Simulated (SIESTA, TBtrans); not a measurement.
# 1 layer of Ir in Au(111), on the host's in-plane sites: electron transport, first of a series, part 2 of 2

How does the conductance change along a series of junctions, the first being 1 layer of Ir in Au(111), on the host's in-plane sites? The current runs along the third cell vector; the first and last atoms are layers of the leads.

SIESTA 5.4.2 and TBtrans 5.4.2; LDA, numerical atomic orbitals (SZP), PseudoDojo norm-conserving files converted to PSML; Green functions with half-infinite leads (the session's first sound run).

So far, conductance (G₀): step 4 (T(E) at 0 V, 15 atoms, case layers 1) 0.619; step 6 (2 layers of Ir in Au(111), on the host's in-plane sites, case …) 0.528; step 8 (3 layers of Ir in Au(111), on the host's in-plane sites, case …) 0.614. Also open channels of the lead: 0.805 in steps 4, 6 and 8.

### 9. Self-consistent junction, 0 V, 18 atoms, case layers 4

This step: LDA, numerical atomic orbitals (SZP), PseudoDojo norm-conserving files converted to PSML; periodic run of the junction (SIESTA 5.4.2).

System of this step: 4 layers of Ir in Au(111), on the host's in-plane sites. The cell holds 18 atoms: 14 Au and 4 Ir. Its edges and angles: a = 2.949 Å, b = 2.949 Å, c = 41.403 Å, α = 90.0°, β = 90.0°, γ = 60.0°. Regions: left electrode layer, 3 atoms (3 Au); scattering region, 12 atoms (8 Au and 4 Ir); right electrode layer, 3 atoms (3 Au). The structure's axis is c.

Changed here: layers 4.

Input file DEV.fdf:

```
SystemLabel DEV
NumberOfAtoms 18
NumberOfSpecies 2
%block ChemicalSpeciesLabel
  1 79 Au
  2 77 Ir
%endblock ChemicalSpeciesLabel
LatticeConstant 1.0 Ang
%block LatticeVectors
  2.948635 0.000000 0.000000
  1.474318 2.553593 0.000000
  0.000000 0.000000 41.403394
%endblock LatticeVectors
AtomicCoordinatesFormat Ang
%block AtomicCoordinatesAndAtomicSpecies
  0.000000 0.000000 1.203775 1
  1.474318 0.851198 3.611326 1
  2.948635 1.702395 6.018877 1
  0.000000 0.000000 8.426427 1
  1.474318 0.851198 10.833978 1
  2.948635 1.702395 13.241528 1
  0.000000 0.000000 15.407514 2
  1.474318 0.851198 17.331936 2
  2.948635 1.702395 19.256357 2
  0.000000 0.000000 21.180778 2
  1.474318 0.851198 23.346764 1
  2.948635 1.702395 25.754315 1
  0.000000 0.000000 28.161866 1
  1.474318 0.851198 30.569416 1
  2.948635 1.702395 32.976967 1
  0.000000 0.000000 35.384517 1
  1.474318 0.851198 37.792068 1
  2.948635 1.702395 40.199619 1
%endblock AtomicCoordinatesAndAtomicSpecies
XC.Functional LDA
XC.Authors PW92
PAO.BasisSize SZP
PAO.EnergyShift 0.01 Ry
PAO.SplitNorm 0.15
Mesh.Cutoff 300 Ry
ElectronicTemperature 300 K
Spin non-polarized
MaxSCFIterations 200
SCF.MustConverge true
SCF.DM.Tolerance 0.0001
SCF.H.Tolerance 0.001 eV
SCF.Mixer.Method Pulay
SCF.Mixer.Weight 0.05
SCF.Mixer.History 10
WriteMullikenPop 1
%block kgrid.MonkhorstPack
  10 0 0 0.0
  0 10 0 0.0
  0 0 2 0.0
%endblock kgrid.MonkhorstPack
%block TS.Elecs
  Left
  Right
%endblock TS.Elecs
%block TS.Elec.Left
  HS ELEC.TSHS
  DM-init bulk
  chemical-potential Left
  semi-inf-direction -A3
  electrode-position 1
  bulk true
  Eta 0.0001 eV
  Out-of-core true
  tbt.Out-of-core false
%endblock TS.Elec.Left
%block TS.Elec.Right
  HS ELEC.TSHS
  DM-init bulk
  chemical-potential Right
  semi-inf-direction +A3
  electrode-position end -1
  bulk true
  Eta 0.0001 eV
  Out-of-core true
  tbt.Out-of-core false
%endblock TS.Elec.Right
%block TS.ChemPots
  Left
  Right
%endblock TS.ChemPots
%block TS.ChemPot.Left
  mu V/2
  contour.eq
    begin
      C-Left
      T-Left
    end
%endblock TS.ChemPot.Left
%block TS.Contour.C-Left
  part circle
  from -130.0 eV + V/2 to -10 kT + V/2
  points 40
  method g-legendre
%endblock TS.Contour.C-Left
%block TS.Contour.T-Left
  part tail
  from prev to inf
  points 10
  method g-fermi
%endblock TS.Contour.T-Left
%block TS.ChemPot.Right
  mu -V/2
  contour.eq
    begin
      C-Right
      T-Right
    end
%endblock TS.ChemPot.Right
%block TS.Contour.C-Right
  part circle
  from -130.0 eV - V/2 to -10 kT - V/2
  points 40
  method g-legendre
%endblock TS.Contour.C-Right
%block TS.Contour.T-Right
  part tail
  from prev to inf
  points 10
  method g-fermi
%endblock TS.Contour.T-Right
TS.Elecs.Neglect.Principal true
TS.Contours.Eq.Pole 2.5 eV
%block TS.Contours.nEq
  neq
%endblock TS.Contours.nEq
%block TS.Contour.nEq.neq
  part line
  from -|V|/2 - 5 kT to |V|/2 + 5 kT
  delta 0.02 eV
  method mid-rule
%endblock TS.Contour.nEq.neq
Diag.ParallelOverK true
SaveElectrostaticPotential true
DM.UseSaveDM true
SolutionMethod diagon
TS.HS.Save true
```

Started as:

```sh
$ OMP_NUM_THREADS=1 mpirun -n 2 siesta DEV.fdf > s3.scf0.out
```

Run time: 1.8 min. Hardware: 2 MPI ranks of Arm Neoverse V2, shared host; peak memory 0.51 GiB.

Counted from each run's Fermi level, the end layer's on-site energies lie 0.022 eV from those of the bulk electrode, a small step on average. The largest force on an atom between the electrode layers is 2.0 eV/Å, so this geometry lies well off its minimum at this level.

### 10. T(E) at 0 V, 18 atoms, case layers 4

This step: LDA, numerical atomic orbitals (SZP), PseudoDojo norm-conserving files converted to PSML; Hamiltonian of the periodic cell between leads' self-energies (TBtrans 5.4.2).

Input file TBT.fdf:

```
TS.Voltage 0 eV
TBT.HS DEV.TSHS
%block TBT.k
  18 0 0 0.0
  0 18 0 0.0
  0 0 1 0.0
%endblock TBT.k
%block TBT.Contour.line
  from -1.02 eV to 1.02 eV
  delta 0.04 eV
  method mid-rule
%endblock TBT.Contour.line
TBT.T.Bulk true
TBT.DOS.Gf true
TBT.T.Eig 0
TBT.Elecs.Eta 0.0001 eV
%include DEV.fdf
```

Started as:

```sh
$ OMP_NUM_THREADS=1 mpirun -n 2 tbtrans TBT.fdf > s3.tbt0.out
```

Run time: 34 s. Hardware: 2 MPI ranks; peak memory 0.2 GiB.

One spin. Table of transmission by energy, zero at the Fermi level:

```csv
energy (eV),transmission
-1.000,0.330
-0.920,0.397
-0.800,0.290
-0.720,0.255
-0.600,0.298
-0.520,0.355
-0.440,0.350
-0.320,0.333
-0.240,0.376
-0.160,0.428
-0.040,0.510
0.000,0.516
0.040,0.534
0.160,0.594
0.240,0.606
0.320,0.636
0.360,0.640
0.440,0.615
0.520,0.617
0.600,0.550
0.720,0.625
0.760,0.682
0.800,0.666
0.920,0.581
1.000,0.585
```

The conductance is 0.518 G0, 16 % under that of the case layers 1. Per area that is a resistance of 0.00187 Ω µm², or 0.668 fΩ m² once the contact resistance of the lead's 0.8053 channels (thermal mean) is taken off.

### 11. The junction at zero bias, 18 atoms, case layers 5

This step: LDA, numerical atomic orbitals (SZP), PseudoDojo norm-conserving files converted to PSML; periodic run of the junction (SIESTA 5.4.2).

System of this step: 5 layers of Ir in Au(111), on the host's in-plane sites. The cell holds 18 atoms: 13 Au and 5 Ir. Cell: a = 2.949 Å, b = 2.949 Å, c = 40.920 Å, α = 90.0°, β = 90.0°, γ = 60.0°. Regions: left electrode layer, 3 atoms (3 Au); scattering region, 12 atoms (7 Au and 5 Ir); right electrode layer, 3 atoms (3 Au). The structure's axis is c.

Changed here: layers 5.

Changes to DEV.fdf since step 9:

```diff
@@ -11,3 +11,3 @@
   1.474318 2.553593 0.000000
-  0.000000 0.000000 41.403394
+  0.000000 0.000000 40.920265
 %endblock LatticeVectors
@@ -25,10 +25,10 @@
   0.000000 0.000000 21.180778 2
-  1.474318 0.851198 23.346764 1
-  2.948635 1.702395 25.754315 1
-  0.000000 0.000000 28.161866 1
-  1.474318 0.851198 30.569416 1
-  2.948635 1.702395 32.976967 1
-  0.000000 0.000000 35.384517 1
-  1.474318 0.851198 37.792068 1
-  2.948635 1.702395 40.199619 1
+  1.474318 0.851198 23.105200 2
+  2.948635 1.702395 25.271186 1
+  0.000000 0.000000 27.678736 1
+  1.474318 0.851198 30.086287 1
+  2.948635 1.702395 32.493837 1
+  0.000000 0.000000 34.901388 1
+  1.474318 0.851198 37.308939 1
+  2.948635 1.702395 39.716489 1
 %endblock AtomicCoordinatesAndAtomicSpecies
```

Started as:

```sh
$ OMP_NUM_THREADS=1 mpirun -n 2 siesta DEV.fdf > s4.scf0.out
```

Run time: 1.8 min. Hardware: 2 MPI ranks; peak memory 0.51 GiB.

Counted from each run's Fermi level, the end layer's on-site energies lie 0.017 eV from those of the bulk electrode, a small step on average. The largest force on an atom between the electrode layers is 1.8 eV/Å, so this geometry lies well off its minimum at this level.

### 12. T(E) at 0 V, 18 atoms, case layers 5

This step: LDA, numerical atomic orbitals (SZP), PseudoDojo norm-conserving files converted to PSML; Hamiltonian of the periodic cell between leads' self-energies (TBtrans 5.4.2).

TBT.fdf is that of step 10.

Started as:

```sh
$ OMP_NUM_THREADS=1 mpirun -n 2 tbtrans TBT.fdf > s4.tbt0.out
```

Wall time 34 s (2 MPI ranks); peak memory 0.21 GiB.

One spin. Table of transmission by energy, zero at the Fermi level:

```csv
energy (eV),transmission
-1.000,0.401
-0.960,0.424
-0.880,0.334
-0.840,0.314
-0.800,0.317
-0.720,0.395
-0.680,0.414
-0.640,0.416
-0.560,0.440
-0.520,0.435
-0.440,0.392
-0.400,0.366
-0.360,0.361
-0.280,0.459
-0.240,0.484
-0.200,0.475
-0.120,0.452
-0.080,0.480
-0.040,0.513
0.000,0.499
0.040,0.540
0.080,0.529
0.120,0.546
0.200,0.542
0.240,0.513
0.280,0.559
0.360,0.605
0.400,0.639
0.440,0.649
0.520,0.605
0.560,0.575
0.640,0.481
0.680,0.527
0.720,0.538
0.800,0.546
0.840,0.592
0.880,0.662
0.960,0.641
1.000,0.653
```

The conductance is 0.512 G0, 17 % under that of the case layers 1. Per area that is a resistance of 0.00190 Ω µm², or 0.690 fΩ m² once the contact resistance of the lead's 0.8053 channels (thermal mean) is taken off.

### 13. The junction at zero bias, 18 atoms, case layers 6

This step: LDA, numerical atomic orbitals (SZP), PseudoDojo norm-conserving files converted to PSML; periodic run of the junction (SIESTA 5.4.2).

System of this step: 6 layers of Ir in Au(111), on the host's in-plane sites. The cell holds 18 atoms: 12 Au and 6 Ir. Its edges and angles: a = 2.949 Å, b = 2.949 Å, c = 40.437 Å, α = 90.0°, β = 90.0°, γ = 60.0°. Regions: left electrode layer, 3 atoms (3 Au); scattering region, 12 atoms (6 Au and 6 Ir); right electrode layer, 3 atoms (3 Au). The structure's axis is c.

Changed here: layers 6.

Changes to DEV.fdf since step 11:

```diff
@@ -11,3 +11,3 @@
   1.474318 2.553593 0.000000
-  0.000000 0.000000 40.920265
+  0.000000 0.000000 40.437135
 %endblock LatticeVectors
@@ -26,9 +26,9 @@
   1.474318 0.851198 23.105200 2
-  2.948635 1.702395 25.271186 1
-  0.000000 0.000000 27.678736 1
-  1.474318 0.851198 30.086287 1
-  2.948635 1.702395 32.493837 1
-  0.000000 0.000000 34.901388 1
-  1.474318 0.851198 37.308939 1
-  2.948635 1.702395 39.716489 1
+  2.948635 1.702395 25.029621 2
+  0.000000 0.000000 27.195607 1
+  1.474318 0.851198 29.603158 1
+  2.948635 1.702395 32.010708 1
+  0.000000 0.000000 34.418259 1
+  1.474318 0.851198 36.825809 1
+  2.948635 1.702395 39.233360 1
 %endblock AtomicCoordinatesAndAtomicSpecies
```

Started as:

```sh
$ OMP_NUM_THREADS=1 mpirun -n 2 siesta DEV.fdf > s5.scf0.out
```

It took 2.1 min on 2 MPI ranks; peak memory 0.51 GiB.

Counted from each run's Fermi level, the end layer's on-site energies lie 0.032 eV from those of the bulk electrode, a small step on average. The largest force on an atom between the electrode layers is 1.8 eV/Å, so this geometry lies well off its minimum at this level.

### 14. T(E) at 0 V, 18 atoms, case layers 6

This step: LDA, numerical atomic orbitals (SZP), PseudoDojo norm-conserving files converted to PSML; Hamiltonian of the periodic cell between leads' self-energies (TBtrans 5.4.2).

TBT.fdf is that of step 12.

Started as:

```sh
$ OMP_NUM_THREADS=1 mpirun -n 2 tbtrans TBT.fdf > s5.tbt0.out
```

Run time: 34 s. Hardware: 2 MPI ranks; peak memory 0.22 GiB.

One spin. The transmission by energy, zero at the Fermi level:

energy (eV), transmission and a bar from the least value:
```
   -1.000      0.275 
   -0.920      0.321 ####
   -0.800      0.306 ###
   -0.720      0.358 #######
   -0.600      0.360 #######
   -0.520      0.352 #######
   -0.440      0.376 #########
   -0.320      0.435 ##############
   -0.280      0.536 ######################
   -0.240      0.489 ##################
   -0.160      0.482 ##################
   -0.040      0.501 ###################
    0.000      0.468 #################
    0.040      0.518 #####################
    0.080      0.564 #########################
    0.160      0.543 #######################
    0.200      0.584 ###########################
    0.240      0.561 #########################
    0.320      0.534 ######################
    0.440      0.558 ########################
    0.480      0.569 #########################
    0.520      0.568 #########################
    0.600      0.526 ######################
    0.720      0.548 #######################
    0.800      0.576 ##########################
    0.920      0.588 ###########################
    1.000      0.624 ##############################
```

The conductance is 0.497 G0, 20 % under that of the case layers 1. Per area that is a resistance of 0.00196 Ω µm², or 0.749 fΩ m² once the contact resistance of the lead's 0.8053 channels (thermal mean) is taken off.

### 15. Comparing the runs

Results by setting:

```csv
case,conductance (G₀)
layers 1,0.6194
layers 2,0.5281
layers 3,0.6140
layers 4,0.5184
layers 5,0.5124
layers 6,0.4968
```

The runs together. The transmission by energy, zero at the Fermi level:

```csv
energy (eV),layers 1,layers 2,layers 3,layers 4,layers 5,layers 6
-1.000,0.467,0.512,0.373,0.330,0.401,0.275
-0.920,0.465,0.508,0.360,0.397,0.382,0.321
-0.800,0.425,0.466,0.391,0.290,0.317,0.306
-0.720,0.431,0.459,0.385,0.255,0.395,0.358
-0.600,0.435,0.464,0.387,0.298,0.438,0.360
-0.520,0.474,0.484,0.453,0.355,0.435,0.352
-0.400,0.467,0.463,0.493,0.320,0.366,0.362
-0.320,0.480,0.457,0.525,0.333,0.420,0.435
-0.240,0.509,0.557,0.565,0.376,0.484,0.489
-0.200,0.513,0.549,0.615,0.391,0.475,0.458
-0.120,0.533,0.550,0.635,0.463,0.452,0.527
0.000,0.606,0.528,0.643,0.516,0.499,0.468
0.120,0.700,0.452,0.540,0.591,0.546,0.536
0.160,0.700,0.435,0.547,0.594,0.545,0.543
0.200,0.699,0.421,0.585,0.590,0.542,0.584
0.320,0.693,0.391,0.635,0.636,0.545,0.534
0.360,0.689,0.401,0.607,0.640,0.605,0.525
0.400,0.685,0.378,0.590,0.633,0.639,0.532
0.480,0.664,0.390,0.585,0.623,0.632,0.569
0.600,0.676,0.382,0.618,0.550,0.541,0.526
0.720,0.698,0.448,0.587,0.625,0.538,0.548
0.760,0.703,0.499,0.587,0.682,0.550,0.558
0.800,0.706,0.546,0.589,0.666,0.546,0.576
0.880,0.702,0.586,0.589,0.626,0.662,0.539
1.000,0.674,0.615,0.581,0.585,0.653,0.624
```

### 16. Trend over the series

This step: conductance over a series of junctions (SIESTA post-processed).

The members are gathered to read the trend.

Conductance against layers:

```csv
layers,"conductance (G0 = 2e²/h, a cell)"
1.00,0.619
2.00,0.528
3.00,0.614
4.00,0.518
5.00,0.512
6.00,0.497
```

### 17. What came out

* conductance, layers 1: 0.619 G₀
* conductance, layers 6: 0.497 G₀

The conductance goes from 0.619 to 0.497 G0 as the number of layers goes from 1 to 6, falling but for a rise from 2 to 3. In the case layers 1 the junction passes 77 % of what the lead's channels allow. The geometry stands as built, unrelaxed; at zero bias the first case bears forces up to 0.70 eV/Å on atoms away from the electrode layers. In the case layers 6 T(E) doesn't run one way near the Fermi level; it lies from 0.47 to 0.56 within 0.08 eV. The transverse mesh and the energy step were not refined, so the conductance is not shown to be converged. The film keeps the host's in-plane lattice and layer stacking, a strained phase that need not be stable. Spin-orbit coupling is left out. Of the session's 22 records, 8 are not shown: repeated electrode runs and relaxations, cycles of the same form as earlier ones, some side tests of settings, or summaries that rest on unsound runs.

[Logs are printed without paths, hosts, clocks, repeated set-up lines and the standing remarks that a program may print on its own settings, such as how far it seeks lower states.]

[Hosts, paths, dates, database ids (printed as entryN), source tags and the programs' standing remarks are cut or masked in the printed files.]
